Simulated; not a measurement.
**What other settings do to the phonons of BeInH3 (model cell, started as cubic perovskite with Be in the octahedra)**

Wanted: the effect of changed and faulty phonon settings on BeInH3 (model cell, started as cubic perovskite with Be in the octahedra).

Method: DFT LDA, scalar-relativistic, plane waves, PAW; PAW set soft_1.

Report form: the programs' logs are mostly left out.

The structure was built from a prototype and need not be the compound's stable phase.

## 1. The starting structure

Symmetry: Pm-3m, No. 221, cubic system. Conventional cell: a = 3.530 Å, b = 3.530 Å, c = 3.530 Å, α = 90.00°, β = 90.00°, γ = 90.00°. In has 12 H at 2.50 Å nearest. Nearest to Be lie 6 H at 1.77 Å. Nearest to H lie 2 Be at 1.77 Å. Farther neighbours are not listed.

Structure file:

```cif
data_structure
_symmetry_space_group_name_H-M 'Pm-3m'
_symmetry_Int_Tables_number 221
_cell_length_a 3.5304
_cell_length_b 3.5304
_cell_length_c 3.5304
_cell_angle_alpha 90.000
_cell_angle_beta 90.000
_cell_angle_gamma 90.000
_cell_volume 44.00
loop_
_atom_site_label
_atom_site_type_symbol
_atom_site_symmetry_multiplicity
_atom_site_Wyckoff_symbol
_atom_site_fract_x
_atom_site_fract_y
_atom_site_fract_z
_atom_site_occupancy
In1 In 1 a 0.00000 0.00000 0.00000 1
Be1 Be 1 b 0.50000 0.50000 0.50000 1
H1 H 3 c 0.50000 0.50000 0.00000 1
```

## 2. Zone-centre response

The cell comes from relaxations at this level that are not shown. The zone centre comes first: it holds the modes that light can see, as far as symmetry allows. No field response is asked, since the mesh shows no gap.

File input.yaml:

```yaml
crystal:
  lattice:
    - [3.5304351694, 0.0, 0.0]
    - [0.0, 3.5304351694, 0.0]
    - [0.0, 0.0, 3.5304351694]
  atoms:
    - { symbol: In, position: [0.0, 0.0, 0.0] }
    - { symbol: Be, position: [0.5, 0.5, 0.5] }
    - { symbol: H, position: [0.5, 0.5, 0.0] }
    - { symbol: H, position: [0.5, 0.0, 0.5] }
    - { symbol: H, position: [0.0, 0.5, 0.5] }
kpoints:
  mp_grid: { grid: [12, 12, 12] }
hamiltonian:
  xc: lda
  pseudopotentials: { kind: paw, paw: { folder: soft_1 }, xc_functional: pbe }
scf:
  occupations: { method: methfessel_paxton, width: 0.2 }
output:
  eigenvalues: true
phonons:
  method: dfpt
```

On the command line:

```
dft run input.yaml --threads 4 --pin off --max-ram 16384MiB --backend cpu --events-out ev --progress --plain --runs-dir out
```

Elapsed: 18 s, on 4 threads of Arm Neoverse V1, shared host; peak memory 0.9 GiB.

Numbers from this step:

- volume per atom: 8.801 Å³
- gap on the k-mesh: 0 eV
- sum-rule residual before enforcement: 1.01e-5 eV/Å²
- point group: m-3m
- highest optical mode at the zone centre (no LO-TO term): 860.5 cm⁻¹
- lowest optical zone-centre mode: -598.8 cm⁻¹

Patterns of degenerate modes are one choice out of their space. Modes at Γ, with each element's share of the kinetic energy (negative means imaginary):

```csv
mode,frequency (cm⁻¹),symmetry,In %,Be %,H %
1,-598.8,T1u,0,23,77
2,-598.8,T1u,0,23,77
3,-598.8,T1u,0,23,77
4,0.0,acoustic,91,7,2
5,0.0,acoustic,91,7,2
6,0.0,acoustic,91,7,2
7,184.2,T1u,9,68,23
8,184.2,T1u,9,68,23
9,184.2,T1u,9,68,23
10,745.7,T2u,0,0,100
11,745.7,T2u,0,0,100
12,745.7,T2u,0,0,100
13,860.5,T1u,0,2,98
14,860.5,T1u,0,2,98
15,860.5,T1u,0,2,98
```

Displacements in mode 2 (-598.8 cm⁻¹), the largest set to 1:
```
In1  0.00  0.00  0.00
Be2 -0.23  0.00  0.00
H3   0.52  0.00  0.00
H4   0.52  0.00  0.00
H5   1.00  0.00  0.00
```

Displacements in mode 11 (745.7 cm⁻¹), the largest set to 1:
```
In1  0.00  0.00  0.00
Be2  0.00  0.00  0.00
H3  -1.00  0.07  0.00
H4   1.00  0.00 -0.06
H5   0.00 -0.07  0.06
```

Before it was imposed, the acoustic sum rule was missed by 1.0e-5 eV/Å². Small misses are needed for a sound result but don't prove that mesh and cutoff are converged. The lowest optical mode is imaginary, 598.8i cm⁻¹, so the energy falls along it.

## 3. The dispersion

Stability and thermal properties need the whole zone. Linear response on a 4×4×4 q mesh gives force constants as far as a supercell of that size would.

input.yaml, as its differences from that of step 2:

```diff
@@ -22 +22,8 @@
   method: dfpt
+  qmesh: [4, 4, 4]
+  temperatures: { t_max: 1000, t_step: 50 }
+  qpath:
+    path:
+      - [[0.0, 0.0, 0.0], [0.0, 0.5, 0.0], [0.5, 0.5, 0.0], [0.0, 0.0, 0.0], [0.5, 0.5, 0.5], [0.0, 0.5, 0.0]]
+      - [[0.5, 0.5, 0.5], [0.5, 0.5, 0.0]]
+    npoints: 10
```

Elapsed: 7.5 min, on 4 threads; peak memory 2.6 GiB; 29 min of CPU time.

This step gave:

```
sum-rule residual before enforcement                    : 8.76e-6 eV/Å²
lowest frequency on the path                            : -696.7 cm⁻¹
highest frequency on the path or at a solved wavevector : 994 cm⁻¹
lowest mode on the q mesh (acoustic modes at Γ apart)   : -696.7 cm⁻¹
```

Frequencies (cm⁻¹) solved at each irreducible wavevector; negative means imaginary. Frequencies by wavevector, by row:

```csv
q in reciprocal lattice units,star,mode 1,mode 2,mode 3,mode 4,mode 13,mode 14,mode 15
0 0 0,1,-598.8,-598.8,-598.8,0,860.5,860.5,860.5
0 0 0.25,6,-520.3,-520.3,43.5,43.5,811.9,817.3,817.3
0 0 -0.5,3,-453.9,-453.9,45.8,45.8,751.5,751.5,831.3
0 0.25 0.25,12,-504.3,-485.4,-13.7,39.9,738.5,755.8,847.3
0 0.25 -0.5,12,-493.4,-438.2,-23.8,40.2,702.3,825.9,888.4
0 -0.5 -0.5,3,-696.7,-524.2,-180.6,-78.8,653.2,846.7,985
0.25 0.25 0.25,8,-471.5,-471.5,-36.3,61.3,764.4,779.2,912
0.25 0.25 -0.5,12,-501.5,-492.1,39.8,45.9,760.5,802.1,947.8
0.25 -0.5 -0.5,6,-565.8,-453.6,67.5,68.9,690.4,810.9,993
-0.5 -0.5 -0.5,1,-528.6,-528.6,93.1,93.1,700.9,700.9,982.8
```

Symmetry leaves 10 wavevectors to solve. The lowest mode among them, the acoustic zeros apart, lies at q = (0, -0.5, -0.5) and is imaginary, 696.7i cm⁻¹, so the energy falls along it.

## 4. Test: finite displacements in the unit cell alone

The change under test: finite displacements in the unit cell alone. Against the base run the input also has a cap on SCF iterations.

This step: DFT LDA, scalar-relativistic, plane waves, PAW.

input.yaml, the sections that differ from step 3:

```yaml
scf:
  occupations: { method: methfessel_paxton, width: 0.2 }
  max_iter: 50
phonons:
  method: fd
# crystal, kpoints, hamiltonian, output: as in step 3
```

It took 0.02 s on 4 threads; peak memory 0.031 GiB.

The program refused the input before any cycle.

The program's message: “Error: invalid value for `phonons.supercell`: required by the finite-displacement method on a deck with neither qmesh nor qpoints — the diagonal repeat sets the real-space truncation of the force cons …”

The fault put into the input: finite displacements without a supercell.

## 5. Test: cold smearing 0.2 eV

The change under test: cold smearing 0.2 eV. Smearing changes how the states near the Fermi level or the gap screen a displacement. Against the base run the input also has a 2×2×2 q mesh.

This step: DFT LDA, scalar-relativistic, plane waves, PAW; PAW set soft_1.

input.yaml, the sections that differ from step 4:

```yaml
scf:
  occupations: { method: cold, width: 0.2 }
phonons:
  method: dfpt
  qmesh: [2, 2, 2]
  temperatures: { t_max: 1000, t_step: 50 }
  qpath:
    path:
      - [[0.0, 0.0, 0.0], [0.0, 0.5, 0.0], [0.5, 0.5, 0.0], [0.0, 0.0, 0.0], [0.5, 0.5, 0.5], [0.0, 0.5, 0.0]]
      - [[0.5, 0.5, 0.5], [0.5, 0.5, 0.0]]
    npoints: 10
# crystal, kpoints, hamiltonian, output: as in step 4
```

Elapsed: 78 s, on 4 threads; peak memory 0.81 GiB; 5 min of CPU time.

This step gave:

| Quantity | Value |
| --- | --- |
| sum-rule residual before enforcement | 7.42e-6 eV/Å² |
| lowest frequency on the path | -708.2 cm⁻¹ |
| highest frequency on the path or at a solved wavevector | 989.0 cm⁻¹ |
| highest optical mode at the zone centre (no LO-TO term) | 861.5 cm⁻¹ |
| lowest optical zone-centre mode | -598.9 cm⁻¹ |
| lowest mode on the q mesh (acoustic modes at Γ apart) | -708.2 cm⁻¹ |

Frequencies (cm⁻¹) solved at each irreducible wavevector; negative means imaginary. Frequencies by wavevector, by row:

```csv
q in reciprocal lattice units,star,mode 1,mode 2,mode 3,mode 4,mode 13,mode 14,mode 15
0 0 0,1,-598.9,-598.9,-598.9,0,861.5,861.5,861.5
0 0 -0.5,3,-456.1,-456.1,45.8,45.8,752.3,752.3,830.4
0 -0.5 -0.5,3,-708.2,-520.3,-185.3,-79.2,655,850.4,989
-0.5 -0.5 -0.5,1,-590,-590,93.2,93.2,703.2,703.2,956.2
```

Patterns of degenerate modes are one choice out of their space. Modes at Γ, with each element's share of the kinetic energy (negative means imaginary):

| mode | frequency (cm⁻¹) | symmetry | In % | Be % | H % |
| --- | --- | --- | --- | --- | --- |
| 1 | -598.9 | T1u | 0 | 23 | 77 |
| 2 | -598.9 | T1u | 0 | 23 | 77 |
| 3 | -598.9 | T1u | 0 | 23 | 77 |
| 4 | 0.0 | acoustic | 91 | 7 | 2 |
| 5 | 0.0 | acoustic | 91 | 7 | 2 |
| 6 | 0.0 | acoustic | 91 | 7 | 2 |
| 7 | 184.2 | T1u | 9 | 68 | 23 |
| 8 | 184.2 | T1u | 9 | 68 | 23 |
| 9 | 184.2 | T1u | 9 | 68 | 23 |
| 10 | 740.1 | T2u | 0 | 0 | 100 |
| 11 | 740.1 | T2u | 0 | 0 | 100 |
| 12 | 740.1 | T2u | 0 | 0 | 100 |
| 13 | 861.5 | T1u | 0 | 2 | 98 |
| 14 | 861.5 | T1u | 0 | 2 | 98 |
| 15 | 861.5 | T1u | 0 | 2 | 98 |

With cold smearing 0.2 eV the modes at Γ move by up to 5.6 cm⁻¹.

## 6. What came out

```yaml
highest_optical_mode_at_the_zone_centre_no_lo_to_term_base: 860 cm⁻¹
lowest_optical_zone_centre_mode_base: -599 cm⁻¹
highest_optical_mode_at_the_zone_centre_no_lo_to_term_cold_smearing_0p2_ev: 862 cm⁻¹
lowest_optical_zone_centre_mode_cold_smearing_0p2_ev: -599 cm⁻¹
```

In words: With finite displacements in the unit cell alone the run was refused at the start: finite displacements without a supercell. With cold smearing 0.2 eV the modes at Γ move by up to 5.6 cm⁻¹. The base run itself has imaginary modes: it ran to its end, but the structure is not a minimum. With no gap, or one that is small against the smearing, the frequencies hang on the k mesh and the smearing, most of all near Kohn anomalies. The PAW files were made for PBE and serve the other functionals too. The starting cell was built on a prototype and not taken from a measurement, so the phase need not exist. These are harmonic frequencies at zero temperature: anharmonic shifts, linewidths and thermal expansion are left out.

[Logs are printed without paths, hosts, clocks, repeated set-up lines and the standing remarks that a program may print on its own settings, such as how far it seeks lower states.]

[Hosts, paths, dates, database ids (printed as entryN), source tags and the programs' standing remarks are cut or masked in the printed files.]
